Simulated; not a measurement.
## Mg/GaN/Mg: the effect of an inserted layer

Aim: how does a layer inserted at one face change the conductance of Mg/GaN/Mg? Both electrodes are Mg hcp(0001); the barrier is GaN wurtzite(0001) (whole bilayers). In the first transport cell, after relaxation, the nearest pair of electrode and barrier is Mg–N at 2.45 Å, at a slant, at the lower face and Mg–Ga at 2.99 Å, at a slant, at the upper one. Added layers are forced onto the same net, whatever their own spacing. All share a net of side 3.22 Å, which strains the lower electrode by +0.9 % and the barrier by +0.0 %, against typed lattice constants near PBE's. The first steps treat the bulk electrodes alone.

Program: an electronic-structure code. Level of theory: PBE DFT, plane waves, PAW files, in the first sound run; inputs show where later runs differ. Results are calculated unless marked as measured.

### Step 1. Starting point

The structure is hexagonal, space group P6_3/mmc (No. 194). The conventional cell has a = 3.220 Å, b = 3.220 Å, c = 5.156 Å, α = 90.00°, β = 90.00°, γ = 120.00°. Nearest to Mg lie 12 Mg at 3.18 to 3.22 Å.

### Step 2. The strained electrode

The electrode is held to the junction's net and relaxed along the normal; its spacing is used for the ideal lead layers.

Input file input.yaml:

```yaml
crystal:
  lattice:
    - [3.22, 0.0, 0.0]
    - [-1.61, 2.7886018002, 0.0]
    - [0.0, 0.0, 5.1558338558]
  atoms:
    - { symbol: Mg, position: [0.0, 0.0, 0.0] }
    - { symbol: Mg, position: [0.3333333333, 0.6666666667, 0.5] }
kpoints:
  mp_grid: { grid: [12, 12, 6] }
scf:
  occupations: { method: fermi_dirac, width: 0.1 }
  max_iter: 150
hamiltonian:
  xc: pbe
relax:
  f_tol: 0.01
  max_steps: 40
  cell: { fix: [a, b, angles] }
```

Started as:

```bash
$ dft run input.yaml --threads 4 --pin off --max-ram 10240MiB --backend cpu --events-out ev --progress --plain --runs-dir out
```

Numbers of over 12 decimals in the logs are rounded to 6 here.

What it wrote:

```text
Engine: dft, aarch64-unknown-linux-gnu
Pseudopotentials: kind: paw
Pseudopotential: Mg, paw, valence charge 10, recommended cutoff 420 eV (normal), Mg.paw
Functional definition: PBE
  parameter kappa = 0.804
  parameter beta = 0.066725
  exchange = pbe_x(kappa = kappa, mu = beta*pi^2/3)
  correlation = pbe_c(beta = beta)
Crystal: 2 atoms, lattice volume = 46.296 Å³
Basis set: ecut = 420 eV, 929 PW (Γ), exchange–correlation on 48×48×72 points (8 copies of the dense FFT grid, shifted against one another)
Bands: 14, of which v1, the nominal top of the filled ones, is band 10 counted from 1 (9 counted from 0)
Symmetry: 24 space group operations
Space group: P63/mmc (ITA 194), of the structure as read, at distance tolerance 3.6e-5 Å
k-points: 76 of 864
Non-local potential: Mg, projectors of the file, l = 0: 3, l = 1: 2, l = 2: 1
PAW form: soft (Blöchl's): semilocal exchange-correlation on the pseudo side does not see the compensation charge
PAW one-centre angular grid: Mg, 110 points (default); XC on 64 Gauss nodes
Initial density: superposition of atomic densities (neutral atoms: chi_scale 0, normalization atom), corrected by the library's trained network
Initial wavefunctions: pseudopotential atomic-orbital guess
Functional: x = pbe(κ = 0.804, μ = 0.219515), c = pbe(β = 0.066725)
SCF iter   1: F=—  HF=-3847.622703 eV  |F-HF|=—  |Δ(HF+E_count)|=         —  Δρ=9.12e-4  dr2=4.57e-4  ethr=1.77e-3  ⟨swp⟩=5.0  Hψ=5362  notcnv=0
preconditioner: auto → none  [metal: Δε(μ)=0.069 eV  Ē_g=6.866 eV  σ=0.100 eV  W_gap=0.17  n_scr=8 (ndim 8)  ℏωp=10.9 eV  f_vac=0.000  D(μ)=0.81/eV (n_scr^D=2)  sad-step TF]
SCF iter   2: F=—  HF=-3847.622320 eV  |F-HF|=—  |Δ(HF+E_count)|=   3.84e-4  Δρ=6.11e-4  dr2=2.09e-4  ethr=2.28e-6  ⟨swp⟩=2.0  Hψ=2216  notcnv=0
SCF iter   3: F=—  HF=-3847.622335 eV  |F-HF|=—  |Δ(HF+E_count)|=   1.56e-5  Δρ=2.75e-4  dr2=1.74e-5  ethr=1.05e-6  ⟨swp⟩=2.0  Hψ=1830  notcnv=0
SCF iter   4: F=—  HF=-3847.622329 eV  |F-HF|=—  |Δ(HF+E_count)|=   6.42e-6  Δρ=1.06e-4  dr2=2.11e-6  ethr=8.70e-8  ⟨swp⟩=2.1  Hψ=1708  notcnv=0
iter 5 did not close the SCF: its close was put off for the readings that it lacked (scf_convergence_deferred on its scf_iter line)
SCF iter   5: F=-3847.622327 eV  HF=-3847.622327 eV  |F-HF|=1.71e-8  |Δ(HF+E_count)|=   2.19e-6  Δρ=9.89e-6  dr2=1.59e-8  ethr=1.05e-8  ⟨swp⟩=2.0  Hψ=1786  notcnv=0
SCF iter   6: F=-3847.622327 eV  HF=-3847.622327 eV  |F-HF|=6.29e-9  |Δ(HF+E_count)|=   3.57e-9  Δρ=4.67e-6  dr2=3.80e-9  ethr=7.96e-11  ⟨swp⟩=1.9  Hψ=3332  notcnv=0
SCF 1 converged in 6 iterations: F = -3847.622327 eV  dr2 = 3.80e-9
  greatest PAW one-centre occupation: 1.000 electrons in one spin orbital (limit 2), on the Mg atom at site 1 (counted from 0), in its partial waves of l = 0
relax step   1: F+E_penalty+E_count = -3847.62232672 eV  Δ(F+E_penalty+E_count) = +0.000e0 eV  max|allowed force component| = 5.551e-17 eV/Å  Δτ_max = 0.0000 Å  P = -0.271 GPa  Ω = 46.296 Å³  fix = [a, b, alpha, beta, gamma]  reactions: a -0.360, b -0.360 GPa  (6 SCF iters, dr2 threshold 1.00e-7 eV, accepted)
Crystal: 2 atoms, lattice volume = 46.254 Å³
Initial density: handed on by an earlier stage of this run
Initial wavefunctions: those handed on with the density
iter 1 solved again at ethr=4.96e-10 eV; its pass at ethr=3.10e-3 eV (dr2=9.91e-8 eV) is discarded
SCF iter   1: F=—  HF=-3847.622338 eV  |F-HF|=—  |Δ(HF+E_count)|=         —  Δρ=1.43e-5  dr2=1.06e-7  ethr=4.96e-10  ⟨swp⟩=3.0  Hψ=8068  notcnv=0
preconditioner: auto → none  [metal: Δε(μ)=0.074 eV  Ē_g=6.870 eV  σ=0.100 eV  W_gap=0.18  n_scr=8 (ndim 8)  ℏωp=10.9 eV  f_vac=0.000  D(μ)=0.81/eV (n_scr^D=2)]
SCF iter   2: F=-3847.622344 eV  HF=-3847.622344 eV  |F-HF|=2.20e-8  |Δ(HF+E_count)|=   5.69e-6  Δρ=6.27e-6  dr2=2.21e-8  ethr=1.13e-10  ⟨swp⟩=2.9  Hψ=4168  notcnv=0
SCF 2 converged in 2 iterations: F = -3847.622344 eV  dr2 = 2.21e-8
relax step   2: F+E_penalty+E_count = -3847.62234354 eV  Δ(F+E_penalty+E_count) = -1.682e-5 eV  max|allowed force component| = 4.163e-17 eV/Å  Δτ_max = 0.0000 Å  P = -0.240 GPa  Ω = 46.254 Å³  energy of the carried Pulay correction = +7.837e-7 eV  fix = [a, b, alpha, beta, gamma]  reactions: a -0.345, b -0.345 GPa  (2 SCF iters, dr2 threshold 2.25e-8 eV, accepted)
Initial wavefunctions: pseudopotential atomic-orbital guess (no wavefunctions were taken with the density)
iter 1 solved again at ethr=2.28e-8 eV; its pass at ethr=3.10e-3 eV (dr2=4.56e-6 eV) is discarded
SCF iter   1: F=—  HF=-3847.622337 eV  |F-HF|=—  |Δ(HF+E_count)|=         —  Δρ=6.16e-6  dr2=2.03e-8  ethr=2.28e-8  ⟨swp⟩=3.8  Hψ=8634  notcnv=0
SCF iter   2: F=—  HF=-3847.622343 eV  |F-HF|=—  |Δ(HF+E_count)|=   6.23e-6  Δρ=2.96e-6  dr2=4.90e-9  ethr=1.01e-10  ⟨swp⟩=2.0  Hψ=1857  notcnv=0
SCF iter   3: F=—  HF=-3847.622343 eV  |F-HF|=—  |Δ(HF+E_count)|=   4.67e-9  Δρ=5.87e-7  dr2=1.07e-10  ethr=2.45e-11  ⟨swp⟩=2.0  Hψ=1227  notcnv=0
SCF iter   4: F=-3847.622343 eV  HF=-3847.622343 eV  |F-HF|=7.73e-12  |Δ(HF+E_count)|=  1.36e-12  Δρ=1.99e-7  dr2=1.56e-11  ethr=1.00e-12  ⟨swp⟩=5.0  Hψ=4388  notcnv=0
SCF 3 converged in 4 iterations: F = -3847.622343 eV  dr2 = 1.56e-11
relax step   3: F+E_penalty+E_count = -3847.62234293 eV  Δ(F+E_penalty+E_count) = +6.108e-7 eV  max|allowed force component| = 3.701e-17 eV/Å  Δτ_max = 0.0000 Å  P = -0.240 GPa  Ω = 46.254 Å³  fix = [a, b, alpha, beta, gamma]  reactions: a -0.345, b -0.345 GPa  stress off target by 2.93e-2 GPa on what of the cell is left free  SCF on the basis re-selected at this cell (its energy is not comparable with the rows above)  (4 SCF iters)
basis re-selected at this cell: Δ(F+E_penalty+E_count) = +6.108e-7 eV, ΔP = +0.000 GPa vs the last step (what re-selecting the basis moved, of the pressure what is left beyond the Pulay correction that the steps carried, after the strain that the cell walked since its last selection, with what the two solves' SCF thresholds leave and, on support functions, any second-order correction that the steps lacked; it is no m [...]
SCF converged after 4 iterations
Free energy (F): -3847.622343 eV
Harris-Foulkes:  -3847.622343 eV  (|F-HF|=7.73e-12)
Internal energy: -3847.595962 eV  (E = F + TS)
E sigma→0 (E₀):  -3847.609152 eV
Entropy (-TS):   -0.026381 eV (-13.191 meV/atom)
Fermi energy:    5.559116 eV
--- Per-component energies (eV) ---
  E_band       = -716.249326
  E_kinetic    = 149.566970
  E_local      = -3246.824682  (includes V_loc(G=0)·N_el)
  E_nonlocal   = 191.381565
  E_hartree    = 1159.743067
  E_xc         = -56.762750
  E_vxc        = -73.222220  (∫ρ·V_xc dr)
  E_paw        = -585.089119  (= ΣΔE_a)
  E_vpaw       = -56.637166  (= ΣTr[D̂ρ^β])
  E_aug_tail   = -0.000007  (compensation charges beyond the density's cutoff)
  E_ewald      = -1459.611006
  E_smearing   = -0.026381  (= −TS)
  E_closure    = -0.000000  (closes the sum)
  Σ components = -3847.622343   (vs F -3847.622343, Δ=0.00e0)
--- Forces (eV/Å), atoms counted from 1 ---
  atom   1  Mg     0.00000000     0.00000000     0.00000000
  atom   2  Mg     0.00000000    -0.00000000     0.00000000
  max |Σ_I F_I| component: 1.39e-17 eV/Å
--- Stress (GPa, compression-positive) ---
       -0.344819      -0.000000       0.000000
        0.000000      -0.344819       0.000000
        0.000000       0.000000      -0.029326
  P = ⅓ Tr σ = -0.2397 GPa (-2.397 kbar)
--- Relaxed structure (2 steps of the walk, 2 accepted, 1 SCFs on fresh bases) ---
  F+E_penalty+E_count = -3847.62234293 eV   max|allowed force component| = 3.701e-17 eV/Å   (the final SCF, on the basis selected at the relaxed cell)
  cell:  # Å, volume = 46.2545 Å³
    - [3.220000, 0, 0.0]
    - [-1.610000, 2.788602, 0.0]
    - [0.0, 0.0, 5.151234]
  atoms:
    - { symbol: Mg, position: [9.251858539620023e-18, -5.08852219630634e-17, 0.0] }
    - { symbol: Mg, position: [0.333333, 0.666667, 0.500000] }
```

Elapsed: 2.8 s, on 4 threads of Arm Neoverse V1, shared host; peak memory 0.4 GiB; 6.4 s of CPU time.

Little changed from the start: no atom moved by 0.005 Å and no cell edge by 0.1 %.

This step gave:

- free energy: -3847.6223 eV
- Fermi energy: 5.559 eV
- pressure: -0.2397 GPa

(Continued in part 2 of 6.)

[Logs are printed without paths, hosts, clocks, repeated set-up lines and the standing remarks that a program may print on its own settings, such as how far it seeks lower states.]

[Hosts, paths, dates, database ids (printed as entryN), source tags and the programs' standing remarks are cut or masked in the printed files.]
